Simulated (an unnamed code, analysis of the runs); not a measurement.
# Scatterers in a linear Hg-Br chain, part 3 of 4

Which defect blocks the current most, and in which spin?

unnamed code; DFT PBE, plane waves, PAW; relaxation of a chain's period (the session's first sound run).

So far, conductance of the junction (G₀): step 5 (transmission between the leads, 14 atoms, spin collinear …) 0.286. Also absolute moment (μB): step 4 (relaxing the junction, 14 atoms, spin collinear, defect one …) 2.49; step 5 2.57.

## (6) Landauer integrals, 14 atoms

This step: Landauer integrals over the computed T(E), interpolated linearly between its energies (analysis of the runs above).

Conductance and thermopower are moments of T(E) over the thermal window; sliding the window along E stands for a gate that leaves T(E) rigid.

This step gave:

| Property | Result |
| --- | --- |
| conductance at 300 K, interpolated from T(E) | 0.2851 G₀ |
| thermopower at 300 K | 44.45 μV/K |
| Lorenz number over L0 | 0.8481 |
| spin polarisation of the transmission | -95.30 % |

T(E) held rigid; rough near sharp steps of T(E). The conductance at 300 K by shift of the leads' level:

```tsv
shift of the leads' level (eV)	conductance at 300 K (G₀)
-1.65	0.361
-1.55	0.365
-1.40	0.376
-1.30	0.393
-1.20	0.420
-1.10	0.463
-0.95	0.563
-0.85	0.622
-0.75	0.569
-0.65	0.401
-0.50	0.253
-0.40	0.250
-0.30	0.290
-0.15	0.389
-0.05	0.363
0.05	0.192
0.15	0.0644
0.30	0.0173
0.40	0.0153
0.50	0.0174
0.65	0.0211
0.75	0.0230
0.85	0.0244
0.95	0.0252
1.10	0.0257
1.20	0.0256
1.30	0.0251
1.40	0.0242
1.55	0.0222
1.65	0.0203
```

T(E) held rigid; rough near sharp steps of T(E). Thermopower at 300 K against shift of the leads' level:

shift of the leads' level (eV), thermopower at 300 K (μV/K) and a bar from the least value:
```
    -1.65       -1.0 ####
    -1.55       -1.0 ####
    -1.40       -2.4 ###
    -1.30       -4.0 ###
    -1.20       -6.0 ##
    -1.10       -8.3 ##
    -0.95       -9.5 #
    -0.85       -2.0 ####
    -0.75       16.2 #########
    -0.65       29.7 #############
    -0.50        9.7 #######
    -0.40       -6.1 ##
    -0.30      -14.0 
    -0.15       -7.7 ##
    -0.05       22.8 ###########
     0.05       65.4 #######################
     0.15       87.7 ##############################
     0.30       33.8 ##############
     0.40       -3.8 ###
     0.50      -10.7 #
     0.65       -7.6 ##
     0.75       -5.2 ###
     0.85       -3.3 ###
     0.95       -1.8 ####
     1.10       -0.1 ####
     1.20        0.9 ####
     1.30        1.9 #####
     1.40        3.1 #####
     1.55        5.5 ######
     1.65        7.9 ######
```

The two levels move by half the bias each and T(E) is held rigid. The current from the zero-bias T(E) by bias:

```tsv
bias (V)	current from the zero-bias T(E) (μA)
0.000	0
0.100	2.19
0.200	4.26
0.300	6.14
0.400	7.78
0.500	9.20
0.600	10.5
0.700	11.6
0.800	12.7
0.900	13.7
1.000	14.7
1.100	15.8
1.200	17.0
1.300	18.5
1.400	20.3
1.500	22.5
1.600	24.9
1.700	27.4
1.800	29.8
1.900	32.2
2.000	34.4
```

By hand, Mott's formula: S = −(π²k²T/3e) d ln T/dE, and π²k²T/3e = 7.33 μV/K × eV at 300 K. The computed T is 0.828 at -0.075 eV and 0.304 at +0.065 eV (both spins added), so d ln T/dE ≈ -7.16 per eV and S ≈ 52.5 μV/K, against 44.5 from the integrals.

The thermopower is 44.5 μV/K. The Lorenz ratio is 0.85, where the Wiedemann-Franz law gives 1. Moving the level by up to 0.1 eV either way gives 4.6 to 81 μV/K.

## (7) Relaxing the junction, 15 atoms, spin none, defect H set into the chain

This step: DFT PBE, plane waves, PAW; relaxation of a junction in a chain, ends held (unnamed code).

System of this step: linear Hg-Br chain, H set into the chain. The cell holds 15 atoms: 7 Hg, 7 Br and 1 H. Cell: a = 7.500 Å, b = 7.500 Å, c = 37.936 Å, α = 90.0°, β = 90.0°, γ = 90.0°. Regions: held atoms, 12 atoms (6 Hg and 6 Br); free atoms, 3 atoms (1 Hg, 1 Br and 1 H). Vacuum lies along a and b. The structure's axis is c.

3 atoms at the defect are free to relax, while 12 stay where the perfect chain has them, so that the ends still repeat as a lead.

File input.yaml:

```yaml
crystal:
  lattice:
    - [7.5, 0.0, 0.0]
    - [0.0, 7.5, 0.0]
    - [0.0, 0.0, 37.9361562155]
  atoms:
    - { symbol: Hg, position: [0.5, 0.5, 0.0] }
    - { symbol: Br, position: [0.5, 0.5, 0.070414462] }
    - { symbol: Hg, position: [0.5, 0.5, 0.140828923] }
    - { symbol: Br, position: [0.5, 0.5, 0.211243385] }
    - { symbol: Hg, position: [0.5, 0.5, 0.281657846] }
    - { symbol: Br, position: [0.5, 0.5, 0.352072308] }
    - { symbol: Hg, position: [0.5, 0.5, 0.42248677] }
    - { symbol: Br, position: [0.5, 0.5, 0.507098769] }
    - { symbol: Hg, position: [0.5, 0.5, 0.57751323] }
    - { symbol: Br, position: [0.5, 0.5, 0.647927692] }
    - { symbol: Hg, position: [0.5, 0.5, 0.718342154] }
    - { symbol: Br, position: [0.5, 0.5, 0.788756615] }
    - { symbol: Hg, position: [0.5, 0.5, 0.859171077] }
    - { symbol: Br, position: [0.5, 0.5, 0.929585538] }
    - { symbol: H, position: [0.5, 0.5, 0.463305349] }
kpoints:
  mp_grid: { grid: [1, 1, 2] }
scf:
  occupations: { method: fermi_dirac, width: 0.05 }
hamiltonian:
  xc: pbe
relax:
  constraints: [{ sites: [0, 1, 2, 3, 4, 5, 8, 9, 10, 11, 12, 13] }]
  f_tol: 0.03
  max_steps: 40
```

The run is started by

```bash
dft run input.yaml --threads 4 --pin off --max-ram 8192MiB --backend cpu --events-out ev --progress --plain --runs-dir out
```

Numbers of over 12 decimals in the logs are rounded to 6 here.

The program printed:

```text
[...]
Crystal: 15 atoms, lattice volume = 2133.909 Å³
Basis set: ecut = 420 eV, 41759 PW (Γ), exchange–correlation on 108×108×512 points (8 copies of the dense FFT grid, shifted against one another)
Bands: 114, of which v1, the nominal top of the filled ones, is band 95 counted from 1 (94 counted from 0)
Symmetry: 8 space group operations
[...]
k-points: 2
[...]
SCF iter   1: F=—  HF=-116194.130407 eV  |F-HF|=—  |Δ(HF+E_count)|=         —  Δρ=2.71e-3  dr2=2.83e-1  ethr=1.77e-3  ⟨swp⟩=13.0  Hψ=1151  notcnv=0  defer=3
[...]
SCF iter   7: F=-116194.133122 eV  HF=-116194.133130 eV  |F-HF|=8.47e-6  |Δ(HF+E_count)|=   6.75e-6  Δρ=8.78e-6  dr2=9.75e-6  ethr=1.18e-8  ⟨swp⟩=4.5  Hψ=804  notcnv=0
SCF 1 converged in 7 iterations: F = -116194.133122 eV  dr2 = 9.75e-6
[...]
relax step   1: F+E_penalty+E_count = -116194.13312201 eV  Δ(F+E_penalty+E_count) = +0.000e0 eV  max|allowed force component| = 3.209e0 eV/Å  Δτ_max = 0.0000 Å  (7 SCF iters, dr2 threshold 2.25e-5 eV, accepted)
[...]
SCF iter   6: F=-116194.431079 eV  HF=-116194.431085 eV  |F-HF|=6.19e-6  |Δ(HF+E_count)|=   1.18e-5  Δρ=7.82e-6  dr2=7.17e-6  ethr=3.20e-8  ⟨swp⟩=4.0  Hψ=738  notcnv=0
SCF 2 converged in 6 iterations: F = -116194.431079 eV  dr2 = 7.17e-6
relax step   2: F+E_penalty+E_count = -116194.43107905 eV  Δ(F+E_penalty+E_count) = -2.980e-1 eV  max|allowed force component| = 4.611e-1 eV/Å  Δτ_max = 0.1499 Å  (6 SCF iters, dr2 threshold 1.00e-4 eV, accepted)
SCF iter   1: F=—  HF=-116194.448240 eV  |F-HF|=—  |Δ(HF+E_count)|=         —  Δρ=5.63e-4  dr2=1.86e-2  ethr=3.74e-5  ⟨swp⟩=3.5  Hψ=561  notcnv=0  defer=23
[...]
SCF iter   5: F=-116194.444686 eV  HF=-116194.444692 eV  |F-HF|=5.97e-6  |Δ(HF+E_count)|=   6.98e-6  Δρ=6.93e-6  dr2=6.71e-6  ethr=6.99e-9  ⟨swp⟩=5.0  Hψ=752  notcnv=0
SCF 3 converged in 5 iterations: F = -116194.444686 eV  dr2 = 6.71e-6
relax step   3: F+E_penalty+E_count = -116194.44468565 eV  Δ(F+E_penalty+E_count) = -1.361e-2 eV  max|allowed force component| = 3.049e-1 eV/Å  Δτ_max = 0.0515 Å  (5 SCF iters, dr2 threshold 1.33e-5 eV, accepted)
[...]
relax step   4: F+E_penalty+E_count = -116194.45456697 eV  Δ(F+E_penalty+E_count) = -9.881e-3 eV  max|allowed force component| = 1.174e-1 eV/Å  Δτ_max = 0.0426 Å  (5 SCF iters, dr2 threshold 5.81e-6 eV, accepted)
[...]
relax step   5: F+E_penalty+E_count = -116194.45610033 eV  Δ(F+E_penalty+E_count) = -1.533e-3 eV  max|allowed force component| = 1.082e-2 eV/Å  Δτ_max = 0.0249 Å  (4 SCF iters, dr2 threshold 2.04e-6 eV, accepted)
[...]
SCF iter   3: F=-116194.456101 eV  HF=-116194.456101 eV  |F-HF|=2.64e-8  |Δ(HF+E_count)|=   3.66e-7  Δρ=9.98e-7  dr2=3.30e-8  ethr=5.26e-11  ⟨swp⟩=4.0  Hψ=1057  notcnv=0
SCF 6 converged in 3 iterations: F = -116194.456101 eV  dr2 = 3.30e-8
relax step   6: F+E_penalty+E_count = -116194.45610082 eV  Δ(F+E_penalty+E_count) = -4.937e-7 eV  max|allowed force component| = 1.065e-2 eV/Å  Δτ_max = 0.0000 Å  (3 SCF iters, accepted)
SCF converged after 3 iterations
Free energy (F): -116194.456101 eV
[...]
Internal energy: -116194.434762 eV  (E = F + TS)
E sigma→0 (E₀):  -116194.445431 eV
Entropy (-TS):   -0.021339 eV (-1.423 meV/atom)
Fermi energy:    -2.601417 eV
[...]
--- Forces (eV/Å), atoms counted from 1 ---
  atom   1  Hg     0.00000000     0.00000000    -0.08652744
  atom   2  Br     0.00000000     0.00000000     0.43076811
  atom   3  Hg    -0.00000000     0.00000000     0.09763349
  atom   4  Br    -0.00000000     0.00000000    -0.60608096
  atom   5  Hg     0.00000000     0.00000000    -0.46889083
  atom   6  Br     0.00000000     0.00000000     0.20633018
  atom   7  Hg     0.00000000     0.00000000    -0.00310134
  atom   8  Br    -0.00000000     0.00000000     0.01064815
  atom   9  Hg    -0.00000000     0.00000000     0.99095912
  atom  10  Br     0.00000000     0.00000000    -0.67659961
  atom  11  Hg     0.00000000     0.00000000    -0.00831811
  atom  12  Br     0.00000000     0.00000000     0.45070438
  atom  13  Hg    -0.00000000     0.00000000     0.05261313
  atom  14  Br    -0.00000000     0.00000000    -0.38386731
  atom  15  H      0.00000000     0.00000000    -0.00611985
  max |Σ_I F_I| component: 1.51e-4 eV/Å
--- Relaxed structure (6 steps of the walk, 6 accepted, 0 SCFs on fresh bases) ---
  F+E_penalty+E_count = -116194.45610082 eV   max|allowed force component| = 1.065e-2 eV/Å
  atoms:
    - { symbol: Hg, position: [0.5, 0.5, 0.0] }
    - { symbol: Br, position: [0.5, 0.5, 0.070414462] }
    - { symbol: Hg, position: [0.5, 0.5, 0.140828923] }
    - { symbol: Br, position: [0.5, 0.5, 0.211243385] }
    - { symbol: Hg, position: [0.5, 0.5, 0.281657846] }
    - { symbol: Br, position: [0.5, 0.5, 0.352072] }
    - { symbol: Hg, position: [0.5, 0.5, 0.417929] }
    - { symbol: Br, position: [0.5, 0.5, 0.511341] }
    - { symbol: Hg, position: [0.5, 0.5, 0.577513] }
    - { symbol: Br, position: [0.5, 0.5, 0.647928] }
    - { symbol: Hg, position: [0.5, 0.5, 0.718342154] }
    - { symbol: Br, position: [0.5, 0.5, 0.788757] }
    - { symbol: Hg, position: [0.5, 0.5, 0.859171077] }
    - { symbol: Br, position: [0.5, 0.5, 0.929586] }
    - { symbol: H, position: [0.5, 0.5, 0.461523] }
```

It took 12 s on 4 threads of AMD EPYC 9R45, shared host; peak memory 2.6 GiB; 43 s of CPU time.

The steps of the relaxation:

```tsv
step	energy less that of the first step (eV)	largest force component (eV/Å)
1	0.0000	3.2088
2	-0.2980	0.4611
3	-0.3116	0.3049
4	-0.3214	0.1174
5	-0.3230	0.0108
6	-0.3230	0.0106
```

The run keeps the 8 symmetry operations that it works with, so distortions that break them were not tested.

The atoms that moved most (Å):

```tsv
atom	dx	dy	dz	length
Hg7	0.000	0.000	-0.173	0.173
Br8	0.000	0.000	0.161	0.161
H15	0.000	0.000	-0.068	0.068
```

The relaxed structure:

```xyz
15
Lattice="7.5000 0.0000 0.0000 0.0000 7.5000 0.0000 0.0000 0.0000 37.9362" Properties=species:S:1:pos:R:3
Hg    3.7500    3.7500    0.0000
Br    3.7500    3.7500    2.6713
Hg    3.7500    3.7500    5.3425
Br    3.7500    3.7500    8.0138
Hg    3.7500    3.7500   10.6850
Br    3.7500    3.7500   13.3563
Hg    3.7500    3.7500   15.8546
Br    3.7500    3.7500   19.3983
Hg    3.7500    3.7500   21.9086
Br    3.7500    3.7500   24.5799
Hg    3.7500    3.7500   27.2511
Br    3.7500    3.7500   29.9224
Hg    3.7500    3.7500   32.5936
Br    3.7500    3.7500   35.2649
H     3.7500    3.7500   17.5084
```

This step gave:

```yaml
energy_at_zero_smearing: -116194.4454 eV
```

The largest force component on a free atom ends at 0.011 eV/Å, under the limit of 0.03. H ends nearest to Hg at 1.65 Å.

## (8) The open system, 15 atoms, spin none, defect H set into the chain

This step: DFT PBE, plane waves, PAW; transmission of a junction in a chain (unnamed code).

The transmission is computed for this geometry, without spin, unlike the transmission run before.

Changes to input.yaml since step 7:

```diff
@@ -12,4 +12,4 @@
     - { symbol: Br, position: [0.5, 0.5, 0.352072308] }
-    - { symbol: Hg, position: [0.5, 0.5, 0.42248677] }
-    - { symbol: Br, position: [0.5, 0.5, 0.507098769] }
+    - { symbol: Hg, position: [0.5, 0.5, 0.4179294323] }
+    - { symbol: Br, position: [0.5, 0.5, 0.511340642] }
     - { symbol: Hg, position: [0.5, 0.5, 0.57751323] }
@@ -20,5 +20,5 @@
     - { symbol: Br, position: [0.5, 0.5, 0.929585538] }
-    - { symbol: H, position: [0.5, 0.5, 0.463305349] }
+    - { symbol: H, position: [0.5, 0.5, 0.4615225765] }
 kpoints:
-  mp_grid: { grid: [1, 1, 2] }
+  mp_grid: { grid: [1, 1, 4] }
 scf:
@@ -27,5 +27,12 @@
   xc: pbe
-relax:
-  constraints: [{ sites: [0, 1, 2, 3, 4, 5, 8, 9, 10, 11, 12, 13] }]
-  f_tol: 0.03
-  max_steps: 40
+output:
+  transmission:
+    e_range: [-2, 2]
+    de: 0.035
+    kmesh: [1, 1]
+    reduced_basis: true
+    leads: [[12, 0]]
+  dos: { projected: true, e_range: [-4, 3] }
+  write_potential: true
+  write_density: true
+  volumetric_format: npy
```

The program printed:

```text
[...]
Crystal: 15 atoms, lattice volume = 2133.909 Å³
Basis set: ecut = 420 eV, 41759 PW (Γ)
Bands: 114, of which v1, the nominal top of the filled ones, is band 95 counted from 1 (94 counted from 0)
Symmetry: 8 space group operations
[...]
k-points: 3 of 4 (time reversal used)
[...]
SCF iter   1: F=—  HF=-116194.497804 eV  |F-HF|=—  |Δ(HF+E_count)|=         —  Δρ=2.48e-3  dr2=2.79e-1  ethr=1.77e-3  ⟨swp⟩=10.0  Hψ=1559  notcnv=0  defer=8
[...]
SCF iter   8: F=-116194.500571 eV  HF=-116194.500571 eV  |F-HF|=8.44e-9  |Δ(HF+E_count)|=   8.93e-9  Δρ=9.38e-7  dr2=2.16e-8  ethr=5.26e-11  ⟨swp⟩=39.3  Hψ=1673  notcnv=0
SCF 1 converged in 8 iterations: F = -116194.500571 eV  dr2 = 2.16e-8
[...]
transmission: 48 of 288 steps passed
transmission: 96 of 288 steps passed
[...]
transmission: 288 of 288 steps passed
[...]
SCF converged after 8 iterations
Free energy (F): -116194.500571 eV
[...]
Internal energy: -116194.490535 eV  (E = F + TS)
E sigma→0 (E₀):  -116194.495553 eV
Entropy (-TS):   -0.010036 eV (-0.669 meV/atom)
Fermi energy:    -2.602196 eV
[...]
--- Band table (eV) ---
  k-point 0: bands = [... 91 lower, -4.5061, -4.3073, -4.0096, -2.7500, -2.4544, -1.0834, -0.7531, 0.6559, ... 15 higher]
  k-point 1: bands = [... 91 lower, -4.5058, -4.4221, -3.8226, -3.0233, -2.1703, -1.3095, -0.6055, 0.6558, ... 15 higher]
  k-point 2: bands = [... 91 lower, -4.5055, -4.4967, -3.6088, -3.2713, -1.8953, -1.5652, -0.5112, 0.6556, ... 15 higher]
--- Transmission ---
  basis      : 497 plane waves across, 48 finite elements along
  points     : 1, standing for a mesh of 1 x 1
[...]
filled         : 39.4 meV under the level at which it is neutral
    channels       : 1.000000e0 a spin
[...]
junction   : crystal 0 to crystal 0, 3.31 to 35.90 Å
    transmission   : 7.351282e-1 a spin
    error estimate : 3.907158e-5 a spin from the reduction of the transverse basis, at the most 1.265935e-4 at -1.825000 eV
    conductance    : 1.0124e14 S/m² at 300 K (1.0123e14 on every other energy)
[...]
resistance     : 2.6183e-3 Ω µm² beyond half of each lead's own
```

Elapsed: 19 s, on 4 threads; peak memory 3 GiB.

Numbers from this step:

- energy at zero smearing: -116194.4956 eV
- transmission at the energy nearest the Fermi level, one spin: 0.7351
- step of the lead's Hamiltonian: 168.5 meV
- conductance of the junction: 0.7350 G₀

The transmission, one spin by energy, zero at the Fermi level:

```tsv
energy (eV)	transmission, one spin
-2.000	0.00219
-1.895	0.414
-1.790	0.489
-1.685	0.509
-1.615	0.515
-1.510	0.523
-1.405	0.532
-1.300	0.544
-1.195	0.558
-1.090	0.576
-0.985	0.595
-0.915	0.608
-0.810	0.629
-0.705	0.649
-0.600	0.669
-0.495	0.687
-0.390	0.703
-0.285	0.716
-0.215	0.723
-0.110	0.731
-0.005	0.735
0.100	0.736
0.205	0.735
0.310	0.730
0.415	0.724
0.485	0.718
0.590	0.709
0.695	0.700
0.800	0.690
0.905	0.680
1.010	0.671
1.115	0.662
1.185	0.656
1.290	0.646
1.395	0.633
1.500	0.616
1.605	0.591
1.710	0.554
1.815	0.500
1.885	0.454
```

Table of open channels of the lead, one spin by energy, zero at the Fermi level:

```tsv
energy (eV)	open channels of the lead, one spin
-2.000	2
-1.895	3
-1.790	1
-1.685	1
-1.615	1
-1.510	1
-1.405	1
-1.300	1
-1.195	1
-1.090	1
-0.985	1
-0.915	1
-0.810	1
-0.705	1
-0.600	1
-0.495	1
-0.390	1
-0.285	1
-0.215	1
-0.110	1
-0.005	1
0.100	1
0.205	1
0.310	1
0.415	1
0.485	1
0.590	1
0.695	1
0.800	1
0.905	1
1.010	1
1.115	1
1.185	1
1.290	1
1.395	1
1.500	1
1.605	1
1.710	1
1.815	1
1.885	1
```

Projected DOS an atom over height of the atomic layer and energy from the Fermi level. Layers: Hg Br Hg Br Hg Br Hg H Br Hg Br Hg Br Hg Br (hydrogen named only where alone); broadened by a Gaussian of 0.15 eV, since few k-points sample the long cell.

Values in states/eV, 22 rows by 15 columns, each cell a mean:
```
0.25 0.31 0.40 0.27 0.21 0.10 0.10 0.05 0.19 0.38 0.32 0.30 0.13 0.06 0.09
0.24 0.28 0.33 0.19 0.11 0.07 0.12 0.06 0.12 0.29 0.28 0.28 0.12 0.05 0.08
0.08 0.08 0.12 0.10 0.09 0.04 0.04 0.03 0.07 0.12 0.08 0.08 0.06 0.09 0.07
0.11 0.06 0.20 0.25 0.29 0.10 0.06 0.05 0.18 0.26 0.09 0.06 0.15 0.33 0.21
0.13 0.09 0.30 0.30 0.28 0.10 0.13 0.07 0.19 0.37 0.16 0.08 0.17 0.40 0.25
0.08 0.06 0.17 0.16 0.13 0.04 0.09 0.04 0.09 0.21 0.09 0.05 0.09 0.21 0.13
0.25 0.12 0.05 0.10 0.26 0.09 0.04 0.05 0.12 0.13 0.05 0.21 0.15 0.08 0.07
0.48 0.20 0.08 0.20 0.46 0.13 0.11 0.08 0.21 0.29 0.08 0.35 0.27 0.15 0.11
0.35 0.13 0.06 0.16 0.31 0.06 0.11 0.05 0.14 0.27 0.06 0.22 0.20 0.12 0.08
0.08 0.08 0.15 0.05 0.20 0.07 0.04 0.04 0.08 0.09 0.06 0.21 0.06 0.15 0.08
0.07 0.20 0.45 0.07 0.54 0.16 0.09 0.08 0.17 0.18 0.13 0.61 0.08 0.40 0.22
0.11 0.19 0.36 0.08 0.49 0.11 0.10 0.06 0.13 0.21 0.10 0.53 0.11 0.34 0.20
0.66 1.16 0.57 0.49 0.33 0.11 0.05 0.05 0.13 0.11 0.41 0.37 1.31 0.57 1.07
1.11 5.27 0.92 3.61 0.48 0.30 0.06 0.06 0.91 0.20 2.85 0.59 5.77 0.91 4.18
0.32 5.81 0.29 7.23 0.24 0.85 0.03 0.01 3.89 0.25 6.11 0.23 5.73 0.26 6.22
0.03 3.04 0.03 3.45 0.11 4.66 0.10 0.00 7.19 0.14 4.74 0.05 2.53 0.03 3.77
0.01 0.35 0.02 0.82 0.12 8.04 0.29 0.07 3.51 0.14 1.58 0.05 0.34 0.01 0.40
0.04 0.05 0.07 0.23 0.29 2.01 0.82 0.40 0.99 0.65 0.43 0.21 0.10 0.06 0.04
0.02 0.02 0.04 0.07 0.17 0.27 0.49 0.25 0.47 0.40 0.21 0.13 0.05 0.04 0.02
0.00 0.02 0.01 0.01 0.02 0.02 0.03 0.02 0.03 0.03 0.02 0.01 0.02 0.00 0.02
0.01 0.42 0.04 0.19 0.10 0.01 0.01 0.00 0.01 0.04 0.05 0.14 0.38 0.01 0.52
0.02 1.30 0.14 0.57 0.33 0.04 0.03 0.01 0.02 0.12 0.15 0.45 1.19 0.04 1.62
```
Columns: height of the atomic layer (Å) from 0 to 35.3 (not evenly spaced); rows upwards: energy from the Fermi level (eV) from -3.98 to 1.47.

The conductance is 0.735 G₀, with 1 channel a spin open in the lead. The lead's Hamiltonian steps by 168.5 meV, which the program calls too much for a lead.

## (9) Landauer integrals, 15 atoms

This step: Landauer integrals over the computed T(E), interpolated linearly between its energies (analysis of the runs above).

Numbers from this step:

* conductance at 300 K, interpolated from T(E): 0.7349 G₀
* thermopower at 300 K: -0.2601 μV/K
* Lorenz number over L0: 0.9980

T(E) held rigid; rough near sharp steps of T(E). The conductance at 300 K by shift of the leads' level:

```tsv
shift of the leads' level (eV)	conductance at 300 K (G₀)
-1.65	0.511
-1.55	0.520
-1.45	0.528
-1.40	0.533
-1.30	0.544
-1.20	0.558
-1.10	0.574
-1.05	0.583
-0.95	0.601
-0.85	0.621
-0.75	0.640
-0.65	0.660
-0.60	0.669
-0.50	0.686
-0.40	0.701
-0.30	0.714
-0.20	0.724
-0.15	0.728
-0.05	0.733
0.05	0.736
0.15	0.736
0.20	0.735
0.30	0.731
0.40	0.725
0.50	0.717
0.60	0.708
0.65	0.704
0.75	0.694
0.85	0.685
0.95	0.676
1.05	0.667
1.10	0.663
1.20	0.654
1.30	0.644
1.40	0.632
1.45	0.625
1.55	0.605
1.65	0.575
```

T(E) held rigid; rough near sharp steps of T(E). The thermopower at 300 K by shift of the leads' level:

shift of the leads' level (eV), thermopower at 300 K (μV/K) and a bar from the least value:
```
    -1.65      -1.52 ####
    -1.55      -1.11 #####
    -1.45      -1.25 #####
    -1.40      -1.39 ####
    -1.30      -1.70 ###
    -1.20      -1.98 ##
    -1.10      -2.18 #
    -1.05      -2.25 
    -0.95      -2.32 
    -0.85      -2.31 
    -0.75      -2.22 
    -0.65      -2.07 #
    -0.60      -1.97 ##
    -0.50      -1.73 ###
    -0.40      -1.46 ####
    -0.30      -1.17 #####
    -0.20      -0.87 ######
    -0.15      -0.71 #######
    -0.05      -0.41 ########
     0.05      -0.12 ##########
     0.15       0.15 ###########
     0.20       0.28 ############
     0.30       0.50 #############
     0.40       0.69 #############
     0.50       0.83 ##############
     0.60       0.93 ##############
     0.65       0.96 ###############
     0.75       0.99 ###############
     0.85       0.99 ###############
     0.95       0.97 ###############
     1.05       0.95 ##############
     1.10       0.95 ###############
     1.20       1.02 ###############
     1.30       1.22 ################
     1.40       1.64 ##################
     1.45       1.96 ###################
     1.55       2.92 #######################
     1.65       4.46 ##############################
```

The two levels move by half the bias each and T(E) is held rigid. The current from the zero-bias T(E) by bias:

```tsv
bias (V)	current from the zero-bias T(E) (μA)
0.000	0
0.100	5.69
0.200	11.4
0.300	17.1
0.400	22.7
0.500	28.4
0.600	34.0
0.700	39.5
0.800	45.1
0.900	50.6
1.000	56.0
1.100	61.5
1.200	66.8
1.300	72.1
1.400	77.4
1.500	82.6
1.600	87.7
1.700	92.8
1.800	97.8
1.900	103
2.000	108
```

The thermopower is -0.260 μV/K. The Lorenz ratio is 1.00, where the Wiedemann-Franz law gives 1. Moving the level by up to 0.1 eV either way gives -0.56 to 0.022 μV/K.

[end of part 3 of 4]

[Logs are printed without paths, hosts, clocks, repeated set-up lines and the standing remarks that a program may print on its own settings, such as how far it seeks lower states.]

[Hosts, paths, dates, database ids (printed as entryN), source tags and the programs' standing remarks are cut or masked in the printed files.]
